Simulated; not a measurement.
# Gate voltage at the highest density: 2H-MoSSe under Sc2CCl2 MXene, AA'

A layer charged from two gates alike needs a voltage that grows with the carrier density; the slope is e over the total capacitance.

How it was computed: unnamed code, plane waves with PAW datasets (the program's set soft_2), PBE-D3(BJ); isolated slab, charged sheets 6 Å from the outer atoms behind model barriers, atoms held, Fermi-Dirac smearing of 0.05 eV. The voltage is that of the gates (their mean) against the layer's Fermi level, from the uncharged case, which has a gap of 0.49 eV.

| run | added electrons (10¹³ per cm²) | gate voltage (V) |
| --- | --- | --- |
| run 1 | −1.00 | −0.69 |
| run 2 | −2.00 | −1.21 |
| run 3 | −4.00 | −2.19 |
| run 4 | −7.00 | −3.65 |
| run 5 | −11.00 | ? |

**Question.** What value belongs in the row marked “?”, and how far can the other rows tell?

A least-squares line through the 4 rows shown has slope 0.4919 and intercept −0.2133; no row lies more than 0.02 V off it. The capacitance is 1.602/0.4919 = 3.26 µF/cm², against 2.95 µF/cm² for plates 6 Å apart in vacuum on both sides; it is the larger, as where the added charge has its centre outside the outer atoms (not examined here). The intercept is mostly the shift of the Fermi level from inside the gap to the band edge. At −11.00 it gives 0.4919 × (−11.00) + (−0.2133) = −5.62 V, beyond the rows fitted. Rounding and scatter of the rows alone allow about ±0.038 V there.

The run itself gives −5.58 V: a miss of +0.04 V, or 0.7 % of the value. The capacitance rises a little towards the highest density.

**Limits.** The gates are model sheets, not atoms, and low densities sample few k-points.

Measured cost of this study's runs, whether or not they are used above (PBE-D3(BJ), Sc2MoCSeSCl2, 8 atoms, cutoff 420 eV), all on 4 threads of Arm Neoverse V2, shared host:

| run | charge | k-mesh | wall time |
| --- | --- | --- | --- |
| cell relaxation | 0 | 12×12×1 | 99 s |
| SCF, bands and DOS | 0 | 36×36×1 | 2.7 min |
| SCF | +0.009612 | 36×36×1 | 3 min |
| SCF | +0.019222 | 36×36×1 | 2.8 min |
| SCF | +0.038444 | 36×36×1 | 2.8 min |
| SCF | +0.067278 | 36×36×1 | 2.9 min |
| SCF | +0.105724 | 36×36×1 | 2.7 min |
| SCF, bands and DOS | -0.019222 | 36×36×1 | 3.1 min |
| SCF, bands and DOS | -0.057668 | 36×36×1 | 3.2 min |
